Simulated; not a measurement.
# Tl3Br2Cl (Cl on 33 % of the Br sites, one arrangement): unfolded bands

Aim: the bands of Tl3Br2Cl (Cl on 33 % of the Br sites, one arrangement) unfolded onto the small cell's zone, to see what the second element does to them. Spin–orbit coupling is left out of the bands unless a step names it.

Calculated with an electronic-structure code; DFT, PBE, plane-wave PAW, default files, scalar-relativistic.

The structure was built from a prototype and need not be the compound's stable phase.

### 1. Starting point

Symmetry: Immm, No. 71, orthorhombic system. Conventional cell: a = 4.661 Å, b = 6.592 Å, c = 13.984 Å, α = 90.00°, β = 90.00°, γ = 90.00°. Tl has 4 Br at 3.30 Å and 2 Cl at 3.30 Å nearest. Nearest to Tl lie 4 Br at 3.30 Å and 2 Cl at 3.30 Å. Nearest to Br lie 6 Tl at 3.30 Å. Cl has 6 Tl at 3.30 Å nearest. It derives from TlBr. How the cell was made: substitutional alloy; site: Br; solute: Cl; fraction 0.3333; sites picked by the rule 'layered', which a small cell need not show; lattice typed at the start. Farther neighbours and most contacts between anions are not listed.

### 2. Relaxation

Atoms near a foreign or missing neighbour move off the ideal sites, so they are relaxed first.

input.yaml reads:

```yaml
crystal:
  lattice:
    - [3.2961076388, -3.2961076388, -6.5922152777]
    - [3.2961076388, 6.5922152777, 3.2961076388]
    - [3.2961076388, -3.2961076388, 6.5922152777]
  atoms:
    - { symbol: Tl, position: [0.6666666667, 0.3333333333, 0.0] }
    - { symbol: Tl, position: [0.5, 0.0, 0.5] }
    - { symbol: Tl, position: [0.8333333333, 0.6666666667, 0.5] }
    - { symbol: Tl, position: [0.0, 0.0, 0.0] }
    - { symbol: Tl, position: [0.3333333333, 0.6666666667, 0.0] }
    - { symbol: Tl, position: [0.1666666667, 0.3333333333, 0.5] }
    - { symbol: Br, position: [0.75, 0.0, 0.25] }
    - { symbol: Cl, position: [0.5833333333, 0.6666666667, 0.75] }
    - { symbol: Br, position: [0.9166666667, 0.3333333333, 0.75] }
    - { symbol: Cl, position: [0.0833333333, 0.6666666667, 0.25] }
    - { symbol: Br, position: [0.4166666667, 0.3333333333, 0.25] }
    - { symbol: Br, position: [0.25, 0.0, 0.75] }
kpoints:
  mp_grid: { grid: [4, 4, 4] }
scf:
  occupations: { method: fermi_dirac, width: 0.02 }
  n_extra_bands: 11
hamiltonian:
  xc: pbe
  pseudopotentials: { kind: paw }
output:
  forces: true
relax:
  f_tol: 0.04
  max_steps: 40
```

Command:

```console
dft run input.yaml --threads 8 --pin off --max-ram 12288MiB --backend cpu --events-out ev --progress --plain --runs-dir out
```

Numbers of over 12 decimals in the logs are rounded to 6 here.

Output:

```text
scf.n_extra_bands = 11 over 60 filled bands (N_el = 120.0): the run solves 71 bands
Engine: dft, x86_64-unknown-linux-gnu
Pseudopotentials: kind: paw
Pseudopotential: Tl, paw, valence charge 13, recommended cutoff 420 eV (normal), Tl.paw
Pseudopotential: Br, paw, valence charge 7, recommended cutoff 420 eV (normal), Br.paw
Pseudopotential: Cl, paw, valence charge 7, recommended cutoff 420 eV (normal), Cl.paw
Functional definition: PBE
  parameter kappa = 0.804
  parameter beta = 0.066725
  exchange = pbe_x(kappa = kappa, mu = beta*pi^2/3)
  correlation = pbe_c(beta = beta)
Crystal: 12 atoms, lattice volume = 429.720 Å³
Basis set: ecut = 420 eV, 8463 PW (Γ), exchange–correlation on 108×108×108 points (8 copies of the dense FFT grid, shifted against one another)
Bands: 71, of which v1, the nominal top of the filled ones, is band 60 counted from 1 (59 counted from 0)
Symmetry: 8 space group operations
Space group: Immm (ITA 71), of the structure as read, at distance tolerance 7.5e-5 Å
k-points: 24 of 64
Non-local potential: Tl, projectors of the file, l = 0: 2, l = 1: 2, l = 2: 2, l = 3: 1
Non-local potential: Br, projectors of the file, l = 0: 2, l = 1: 2, l = 2: 2
Non-local potential: Cl, projectors of the file, l = 0: 2, l = 1: 2, l = 2: 2
PAW form: soft (Blöchl's): semilocal exchange-correlation on the pseudo side does not see the compensation charge
PAW one-centre angular grid: Tl, 590 points (default); XC on 64 Gauss nodes
PAW one-centre angular grid: Br, 110 points (default); XC on 64 Gauss nodes
PAW one-centre angular grid: Cl, 110 points (default); XC on 64 Gauss nodes
Initial density: superposition of atomic densities (neutral atoms: chi_scale 0, normalization atom), corrected by the library's trained network
Initial wavefunctions: pseudopotential atomic-orbital guess
Functional: x = pbe(κ = 0.804, μ = 0.219515), c = pbe(β = 0.066725)
SCF iter   1: F=—  HF=-81967.676610 eV  |F-HF|=—  |Δ(HF+E_count)|=         —  Δρ=5.97e-4  dr2=1.75e-3  ethr=1.77e-3  ⟨swp⟩=7.7  Hψ=6266  notcnv=0  defer=1
preconditioner: auto → Resta (q_TF=auto, 2.206 Å⁻¹)  ε∞=3.9  [insulator: Δε(μ)=2.220 eV  Ē_g=11.426 eV  σ=0.020 eV  W_gap=1.00  n_scr=76 (ndim 8)  ℏωp=19.6 eV  f_vac=0.064  D(μ)=0.00/eV (n_scr^D=0)  ε∞_Penn≈3.9]
SCF iter   2: F=—  HF=-81967.668419 eV  |F-HF|=—  |Δ(HF+E_count)|=   8.19e-3  Δρ=2.63e-4  dr2=2.39e-4  ethr=1.46e-6  ⟨swp⟩=3.0  Hψ=4567  notcnv=0  defer=122
SCF iter   3: F=—  HF=-81967.668778 eV  |F-HF|=—  |Δ(HF+E_count)|=   3.60e-4  Δρ=1.22e-4  dr2=5.69e-5  ethr=1.99e-7  ⟨swp⟩=2.0  Hψ=2180  notcnv=0  defer=122
SCF iter   4: F=—  HF=-81967.668946 eV  |F-HF|=—  |Δ(HF+E_count)|=   1.67e-4  Δρ=2.55e-5  dr2=5.64e-6  ethr=3.33e-8  ⟨swp⟩=3.0  Hψ=6396  notcnv=0
iter 5 did not close the SCF: its close was put off for the readings that it lacked (scf_convergence_deferred on its scf_iter line)
SCF iter   5: F=-81967.668955 eV  HF=-81967.668955 eV  |F-HF|=3.92e-7  |Δ(HF+E_count)|=   9.38e-6  Δρ=6.50e-6  dr2=2.80e-7  ethr=4.70e-9  ⟨swp⟩=2.0  Hψ=2887  notcnv=0  defer=139
SCF iter   6: F=-81967.668955 eV  HF=-81967.668955 eV  |F-HF|=3.72e-8  |Δ(HF+E_count)|=   4.88e-7  Δρ=1.81e-6  dr2=3.48e-8  ethr=2.33e-10  ⟨swp⟩=1.0  Hψ=4726  notcnv=0
SCF 1 converged in 6 iterations: F = -81967.668955 eV  dr2 = 3.48e-8
  greatest PAW one-centre occupation: 0.967 electrons in one spin orbital (limit 2), on the Tl atom at site 4 (counted from 0), in its partial waves of l = 2
relax step   1: F+E_penalty+E_count = -81967.66895546 eV  Δ(F+E_penalty+E_count) = +0.000e0 eV  max|allowed force component| = 1.290e-1 eV/Å  Δτ_max = 0.0000 Å  (6 SCF iters, dr2 threshold 4.00e-5 eV, accepted)
Initial density: handed on by an earlier stage of this run
Initial wavefunctions: those handed on with the density
iter 1 solved again at ethr=3.45e-5 eV; its pass at ethr=3.10e-3 eV (dr2=4.14e-2 eV) is discarded
SCF iter   1: F=—  HF=-81967.718777 eV  |F-HF|=—  |Δ(HF+E_count)|=         —  Δρ=2.53e-3  dr2=4.69e-2  ethr=3.45e-5  ⟨swp⟩=1.9  Hψ=5305  notcnv=0  defer=143
preconditioner: auto → Resta (q_TF=auto, 2.206 Å⁻¹)  ε∞=4.0  [insulator: Δε(μ)=2.217 eV  Ē_g=11.424 eV  σ=0.020 eV  W_gap=1.00  n_scr=76 (ndim 8)  ℏωp=19.6 eV  f_vac=0.063  D(μ)=0.00/eV (n_scr^D=0)  ε∞_Penn≈4.0]
SCF iter   2: F=—  HF=-81967.706183 eV  |F-HF|=—  |Δ(HF+E_count)|=   1.26e-2  Δρ=9.33e-4  dr2=4.43e-3  ethr=3.45e-5  ⟨swp⟩=2.1  Hψ=2727  notcnv=0  defer=143
SCF iter   3: F=—  HF=-81967.705068 eV  |F-HF|=—  |Δ(HF+E_count)|=   1.11e-3  Δρ=2.47e-4  dr2=2.67e-4  ethr=3.69e-6  ⟨swp⟩=2.2  Hψ=2621  notcnv=0  defer=143
SCF iter   4: F=—  HF=-81967.705076 eV  |F-HF|=—  |Δ(HF+E_count)|=   7.45e-6  Δρ=4.41e-5  dr2=1.70e-5  ethr=2.23e-7  ⟨swp⟩=2.0  Hψ=2343  notcnv=0  defer=143
SCF iter   5: F=—  HF=-81967.705296 eV  |F-HF|=—  |Δ(HF+E_count)|=   2.21e-4  Δρ=1.85e-5  dr2=2.30e-6  ethr=1.42e-8  ⟨swp⟩=2.0  Hψ=2651  notcnv=0  defer=143
SCF iter   6: F=—  HF=-81967.705297 eV  |F-HF|=—  |Δ(HF+E_count)|=   1.00e-6  Δρ=4.88e-6  dr2=1.71e-7  ethr=1.92e-9  ⟨swp⟩=2.0  Hψ=3000  notcnv=0  defer=143
SCF iter   7: F=-81967.705298 eV  HF=-81967.705298 eV  |F-HF|=9.97e-9  |Δ(HF+E_count)|=   1.15e-7  Δρ=1.36e-6  dr2=1.34e-8  ethr=8.33e-11  ⟨swp⟩=5.0  Hψ=6083  notcnv=0
SCF 2 converged in 7 iterations: F = -81967.705298 eV  dr2 = 1.34e-8
relax step   2: F+E_penalty+E_count = -81967.70529759 eV  Δ(F+E_penalty+E_count) = -3.634e-2 eV  max|allowed force component| = 4.440e-2 eV/Å  Δτ_max = 0.0721 Å  (7 SCF iters, accepted)
SCF iter   1: F=—  HF=-81967.711483 eV  |F-HF|=—  |Δ(HF+E_count)|=         —  Δρ=1.09e-3  dr2=8.56e-3  ethr=6.83e-5  ⟨swp⟩=5.5  Hψ=4219  notcnv=0  defer=143
preconditioner: auto → Resta (q_TF=auto, 2.206 Å⁻¹)  ε∞=4.0  [insulator: Δε(μ)=2.215 eV  Ē_g=11.417 eV  σ=0.020 eV  W_gap=1.00  n_scr=76 (ndim 8)  ℏωp=19.6 eV  f_vac=0.063  D(μ)=0.00/eV (n_scr^D=0)  ε∞_Penn≈4.0]
SCF iter   2: F=—  HF=-81967.709243 eV  |F-HF|=—  |Δ(HF+E_count)|=   2.24e-3  Δρ=3.90e-4  dr2=7.57e-4  ethr=7.14e-6  ⟨swp⟩=2.1  Hψ=2687  notcnv=0  defer=143
SCF iter   3: F=—  HF=-81967.709064 eV  |F-HF|=—  |Δ(HF+E_count)|=   1.79e-4  Δρ=1.12e-4  dr2=6.17e-5  ethr=6.31e-7  ⟨swp⟩=2.1  Hψ=2620  notcnv=0  defer=143
SCF iter   4: F=—  HF=-81967.709276 eV  |F-HF|=—  |Δ(HF+E_count)|=   2.12e-4  Δρ=1.86e-5  dr2=3.57e-6  ethr=5.14e-8  ⟨swp⟩=2.0  Hψ=2276  notcnv=0  defer=143
SCF iter   5: F=—  HF=-81967.709279 eV  |F-HF|=—  |Δ(HF+E_count)|=   2.40e-6  Δρ=7.60e-6  dr2=3.94e-7  ethr=2.97e-9  ⟨swp⟩=2.0  Hψ=2644  notcnv=0  defer=143
SCF iter   6: F=-81967.709279 eV  HF=-81967.709279 eV  |F-HF|=2.50e-8  |Δ(HF+E_count)|=   1.84e-7  Δρ=1.87e-6  dr2=2.05e-8  ethr=8.33e-11  ⟨swp⟩=5.0  Hψ=6425  notcnv=0
SCF 3 converged in 6 iterations: F = -81967.709279 eV  dr2 = 2.05e-8
relax step   3: F+E_penalty+E_count = -81967.70927890 eV  Δ(F+E_penalty+E_count) = -3.981e-3 eV  max|allowed force component| = 3.468e-3 eV/Å  Δτ_max = 0.0330 Å  (6 SCF iters, accepted)
SCF converged after 6 iterations
Free energy (F): -81967.709279 eV
Harris-Foulkes:  -81967.709279 eV  (|F-HF|=2.50e-8)
Internal energy: -81967.709279 eV  (E = F + TS)
E sigma→0 (E₀):  -81967.709279 eV
Fermi energy:    4.865749 eV
--- Per-component energies (eV) ---
  E_band       = -425.620711
  E_kinetic    = 2842.297627
  E_local      = -8204.101440  (includes V_loc(G=0)·N_el)
  E_nonlocal   = 2245.365743
  E_hartree    = 2927.343845
  E_xc         = -2658.787420
  E_vxc        = -1510.836194  (∫ρ·V_xc dr)
  E_paw        = -71275.335626  (= ΣΔE_a)
  E_vpaw       = -1653.035512  (= ΣTr[D̂ρ^β])
  E_aug_tail   = 0.000382  (compensation charges beyond the density's cutoff)
  E_ewald      = -7844.492390
  E_smearing   = -0.000000  (= −TS)
  E_closure    = -0.000000  (closes the sum)
  Σ components = -81967.709279   (vs F -81967.709279, Δ=0.00e0)
--- Forces (eV/Å), atoms counted from 1 ---
  atom   1  Tl    -0.00064015    -0.00064015     0.00000000
  atom   2  Tl     0.00064015     0.00064015    -0.00000000
  atom   3  Tl    -0.00000000     0.00000000     0.00000000
  atom   4  Tl     0.00064015     0.00064015    -0.00000000
  atom   5  Tl     0.00000000    -0.00000000     0.00000000
  atom   6  Tl    -0.00064015    -0.00064015     0.00000000
  atom   7  Br    -0.00346822    -0.00346822     0.00000000
  atom   8  Cl     0.00000000     0.00000000     0.00000000
  atom   9  Br     0.00346822     0.00346822    -0.00000000
  atom  10  Cl     0.00000000     0.00000000     0.00000000
  atom  11  Br     0.00346822     0.00346822    -0.00000000
  atom  12  Br    -0.00346822    -0.00346822     0.00000000
  max |Σ_I F_I| component: 1.25e-18 eV/Å
--- Relaxed structure (3 steps of the walk, 3 accepted, 0 SCFs on fresh bases) ---
  F+E_penalty+E_count = -81967.70927890 eV   max|allowed force component| = 3.468e-3 eV/Å
  atoms:
    - { symbol: Tl, position: [0.674181, 0.348362, 0.0] }
    - { symbol: Tl, position: [0.492486, -0.015029, 0.500000] }
    - { symbol: Tl, position: [0.833333, 0.666667, 0.500000] }
    - { symbol: Tl, position: [-0.00751441, -0.015029, -2.781093703168107e-18] }
    - { symbol: Tl, position: [0.333333, 0.666667, 1.272431532979824e-16] }
    - { symbol: Tl, position: [0.174181, 0.348362, 0.5] }
    - { symbol: Br, position: [0.752669, 0.0053387, 0.25] }
    - { symbol: Cl, position: [0.583333, 0.666667, 0.750000] }
    - { symbol: Br, position: [0.913997, 0.327995, 0.750000] }
    - { symbol: Cl, position: [0.083333, 0.666667, 0.250000] }
    - { symbol: Br, position: [0.413997, 0.327995, 0.250000] }
    - { symbol: Br, position: [0.252669, 0.0053387, 0.750000] }
```

It took 19 s on 8 threads of AMD EPYC 7B13 (Zen 3), shared host; peak memory 1.9 GiB.

The steps of the relaxation:

| step | energy less that of the first step (eV) | largest force component (eV/Å) |
| --- | --- | --- |
| 1 | 0.0000 | 0.1290 |
| 2 | -0.0363 | 0.0444 |
| 3 | -0.0403 | 0.0035 |

The run keeps the 8 symmetry operations that it works with, so distortions that break them were not tested.

The atoms that moved most (Å):

| atom | dx | dy | dz | length |
| --- | --- | --- | --- | --- |
| Tl6 | 0.074 | 0.074 | 0.000 | 0.105 |
| Tl1 | 0.074 | 0.074 | 0.000 | 0.105 |
| Tl4 | -0.074 | -0.074 | 0.000 | 0.105 |
| Tl2 | -0.074 | -0.074 | 0.000 | 0.105 |
| Br7 | 0.026 | 0.026 | 0.000 | 0.037 |
| Br12 | 0.026 | 0.026 | 0.000 | 0.037 |
| Br9 | -0.026 | -0.026 | 0.000 | 0.037 |
| Br11 | -0.026 | -0.026 | 0.000 | 0.037 |

This step gave:

* free energy: -81967.7093 eV
* Fermi energy: 4.866 eV
* gap by band count: 2.214 eV
* symmetry operations: 8

The relaxation ends 3.4 meV an atom lower, with a largest force component of 0.0035 eV/Å.

### 3. Unfolding onto the small cell

The supercell folds the bands of 6 small cells together. Projecting each state on the small cell's wave vectors undoes that and gives the initial-state part of what angle-resolved photoemission maps, without matrix elements.

input.yaml reads:

```yaml
crystal:
  lattice:
    - [3.2961076388, -3.2961076388, -6.5922152777]
    - [3.2961076388, 6.5922152777, 3.2961076388]
    - [3.2961076388, -3.2961076388, 6.5922152777]
  atoms:
    - { symbol: Tl, position: [0.674181078, 0.3483621561, 0.0] }
    - { symbol: Tl, position: [0.4924855886, -0.0150288228, 0.5] }
    - { symbol: Tl, position: [0.8333333333, 0.6666666667, 0.5] }
    - { symbol: Tl, position: [-0.0075144114, -0.0150288228, 0.0] }
    - { symbol: Tl, position: [0.3333333333, 0.6666666667, 0.0] }
    - { symbol: Tl, position: [0.174181078, 0.3483621561, 0.5] }
    - { symbol: Br, position: [0.7526693497, 0.0053386994, 0.25] }
    - { symbol: Cl, position: [0.5833333333, 0.6666666667, 0.75] }
    - { symbol: Br, position: [0.913997317, 0.3279946339, 0.75] }
    - { symbol: Cl, position: [0.0833333333, 0.6666666667, 0.25] }
    - { symbol: Br, position: [0.413997317, 0.3279946339, 0.25] }
    - { symbol: Br, position: [0.2526693497, 0.0053386994, 0.75] }
kpoints:
  mp_grid: { grid: [4, 4, 4] }
scf:
  occupations: { method: fermi_dirac, width: 0.02 }
  n_extra_bands: 22
hamiltonian:
  xc: pbe
  pseudopotentials: { kind: paw }
output:
  forces: true
  stress: true
  efg: { contact_densities: true }
  dos:
    projected: true
    de: 0.05
    e_range: [-30, 12]
    method: { smearing: { sigma: 0.1, scheme: gaussian } }
  eigenstates:
    kpoints:
      - [0.0, 0.0, 0.0]
      - [-0.05, 0.1, -0.05]
      - [-0.1, 0.2, -0.1]
      - [-0.15, 0.3, -0.15]
      - [-0.2, 0.4, -0.2]
      - [-0.25, 0.5, -0.25]
      # [... 33 more points ...]
      - [-0.375, 0.125, -0.375]
      - [-0.4375, 0.0625, -0.4375]
    e_range: [-9.0, 7.0]
    unfold: { supercell_matrix: [[-2, 0, 1], [1, 0, 1], [0, 2, -1]] }
```

Output:

```text
[...]
Tl: output.efg is read without spin–orbit coupling, which moves field gradients at and beside such atoms by some per cent and up to a factor of two; PAW files take it under magnetization.noncollinear and magnetization.spin_orbit
[...]
Crystal: 12 atoms, lattice volume = 429.720 Å³
Basis set: ecut = 420 eV, 8463 PW (Γ), exchange–correlation on 108×108×108 points (8 copies of the dense FFT grid, shifted against one another)
Bands: 82, of which v1, the nominal top of the filled ones, is band 60 counted from 1 (59 counted from 0)
Symmetry: 8 space group operations
[...]
k-points: 24 of 64
[...]
SCF iter   1: F=—  HF=-81967.717905 eV  |F-HF|=—  |Δ(HF+E_count)|=         —  Δρ=5.94e-4  dr2=1.83e-3  ethr=1.77e-3  ⟨swp⟩=7.6  Hψ=8369  notcnv=0  defer=37
[...]
SCF iter   6: F=-81967.709279 eV  HF=-81967.709279 eV  |F-HF|=3.04e-9  |Δ(HF+E_count)|=   3.35e-7  Δρ=1.87e-6  dr2=2.26e-8  ethr=8.33e-11  ⟨swp⟩=13.4  Hψ=11183  notcnv=0
SCF 1 converged in 6 iterations: F = -81967.709279 eV  dr2 = 2.26e-8
[...]
NSCF: frozen V_eff on 41 k-points
SCF converged after 6 iterations
Free energy (F): -81967.709279 eV
[...]
Internal energy: -81967.709279 eV  (E = F + TS)
E sigma→0 (E₀):  -81967.709279 eV
Fermi energy:    4.865758 eV
[...]
--- Forces (eV/Å), atoms counted from 1 ---
  atom   1  Tl    -0.00059428    -0.00059428     0.00000000
  atom   2  Tl     0.00059428     0.00059428    -0.00000000
  atom   3  Tl     0.00000000     0.00000000    -0.00000000
  atom   4  Tl     0.00059428     0.00059428    -0.00000000
  atom   5  Tl    -0.00000000     0.00000000    -0.00000000
  atom   6  Tl    -0.00059428    -0.00059428     0.00000000
  atom   7  Br    -0.00346559    -0.00346559     0.00000000
  atom   8  Cl    -0.00000000     0.00000000     0.00000000
  atom   9  Br     0.00346559     0.00346559    -0.00000000
  atom  10  Cl    -0.00000000     0.00000000     0.00000000
  atom  11  Br     0.00346559     0.00346559    -0.00000000
  atom  12  Br    -0.00346559    -0.00346559     0.00000000
  max |Σ_I F_I| component: 1.30e-18 eV/Å
--- Stress (GPa, compression-positive) ---
        0.846785       0.001477      -0.000001
        0.001477       0.846785       0.000001
       -0.000001       0.000001       0.918967
  P = ⅓ Tr σ = 0.8708 GPa (8.708 kbar)
--- PAW observables at the nuclei: V_zz in 10²¹ V/m², potentials from the cell's mean, atoms counted from 1 ---
  atom   1  Tl V_zz =    -2.536427   η = 0.1299   by run symmetry: allowed
            electrostatic potential = -17128.260041 V   contact ρ = 15284065.484345 e/Å³
  atom   2  Tl V_zz =    -2.536427   η = 0.1299   by run symmetry: allowed
            electrostatic potential = -17128.260041 V   contact ρ = 15284065.484345 e/Å³
  atom   3  Tl V_zz =    +4.959756   η = 0.1420   by run symmetry: allowed
            electrostatic potential = -17128.167124 V   contact ρ = 15284064.370324 e/Å³
  atom   4  Tl V_zz =    -2.536427   η = 0.1299   by run symmetry: allowed
            electrostatic potential = -17128.260041 V   contact ρ = 15284065.484345 e/Å³
  atom   5  Tl V_zz =    +4.959756   η = 0.1420   by run symmetry: allowed
            electrostatic potential = -17128.167124 V   contact ρ = 15284064.370324 e/Å³
  atom   6  Tl V_zz =    -2.536427   η = 0.1299   by run symmetry: allowed
            electrostatic potential = -17128.260041 V   contact ρ = 15284065.484345 e/Å³
  atom   7  Br V_zz =    -0.455621   η = 0.9827   by run symmetry: allowed
            electrostatic potential = -4907.467999 V   contact ρ = 293243.594718 e/Å³
  atom   8  Cl V_zz =    +0.413676   η = 0.7251   by run symmetry: allowed
            electrostatic potential = -1776.213225 V   contact ρ = 24096.356541 e/Å³
  atom   9  Br V_zz =    -0.455621   η = 0.9827   by run symmetry: allowed
            electrostatic potential = -4907.467999 V   contact ρ = 293243.594718 e/Å³
  atom  10  Cl V_zz =    +0.413676   η = 0.7251   by run symmetry: allowed
            electrostatic potential = -1776.213225 V   contact ρ = 24096.356541 e/Å³
  atom  11  Br V_zz =    -0.455621   η = 0.9827   by run symmetry: allowed
            electrostatic potential = -4907.467999 V   contact ρ = 293243.594718 e/Å³
  atom  12  Br V_zz =    -0.455621   η = 0.9827   by run symmetry: allowed
            electrostatic potential = -4907.467999 V   contact ρ = 293243.594718 e/Å³
--- Band table (eV; the first three rows and the last of 24) ---
  k-point 0: bands = [... 56 lower, 2.8231, 2.8598, 3.0960, 3.7539, 5.9722, 7.2850, 7.3521, 7.3605, ... 18 higher]
  k-point 1: bands = [... 56 lower, 2.9141, 2.9423, 2.9631, 3.4553, 6.4522, 7.2308, 7.2421, 7.3968, ... 18 higher]
  k-point 2: bands = [... 56 lower, 2.9083, 2.9083, 2.9221, 2.9221, 7.1609, 7.1609, 7.5081, 7.5081, ... 18 higher]
  k-point 23: bands = [... 56 lower, 2.5135, 3.1814, 3.2905, 3.3604, 6.6551, 6.7347, 7.0146, 7.5732, ... 18 higher]
```

It took 21 s on 8 threads; peak memory 2.2 GiB.

In the SCF lines HF is the Harris–Foulkes energy and dr2 the Hartree energy of the density residual, in eV; the loop may stop once dr2 is under the threshold and the program's other checks hold. Hψ counts applications of the Hamiltonian.

Numbers from this step:

| Quantity | Value |
| --- | --- |
| pressure | 0.8708 GPa |
| gap on the k-mesh | 2.214 eV |
| zero of energy | valence-band maximum |
| share of occupied states in no projected shell | 0.0011 of the occupied states in the window |

(Part 1 of 2 ends here.)

[Logs are printed without paths, hosts, clocks, repeated set-up lines and the standing remarks that a program may print on its own settings, such as how far it seeks lower states.]

[Hosts, paths, dates, database ids (printed as entryN), source tags and the programs' standing remarks are cut or masked in the printed files.]

[Maps of the electrostatic potential energy from the program leave out the sawtooth potential of an applied field or a dipole correction, so their vacuum need not be flat; work functions include it.]
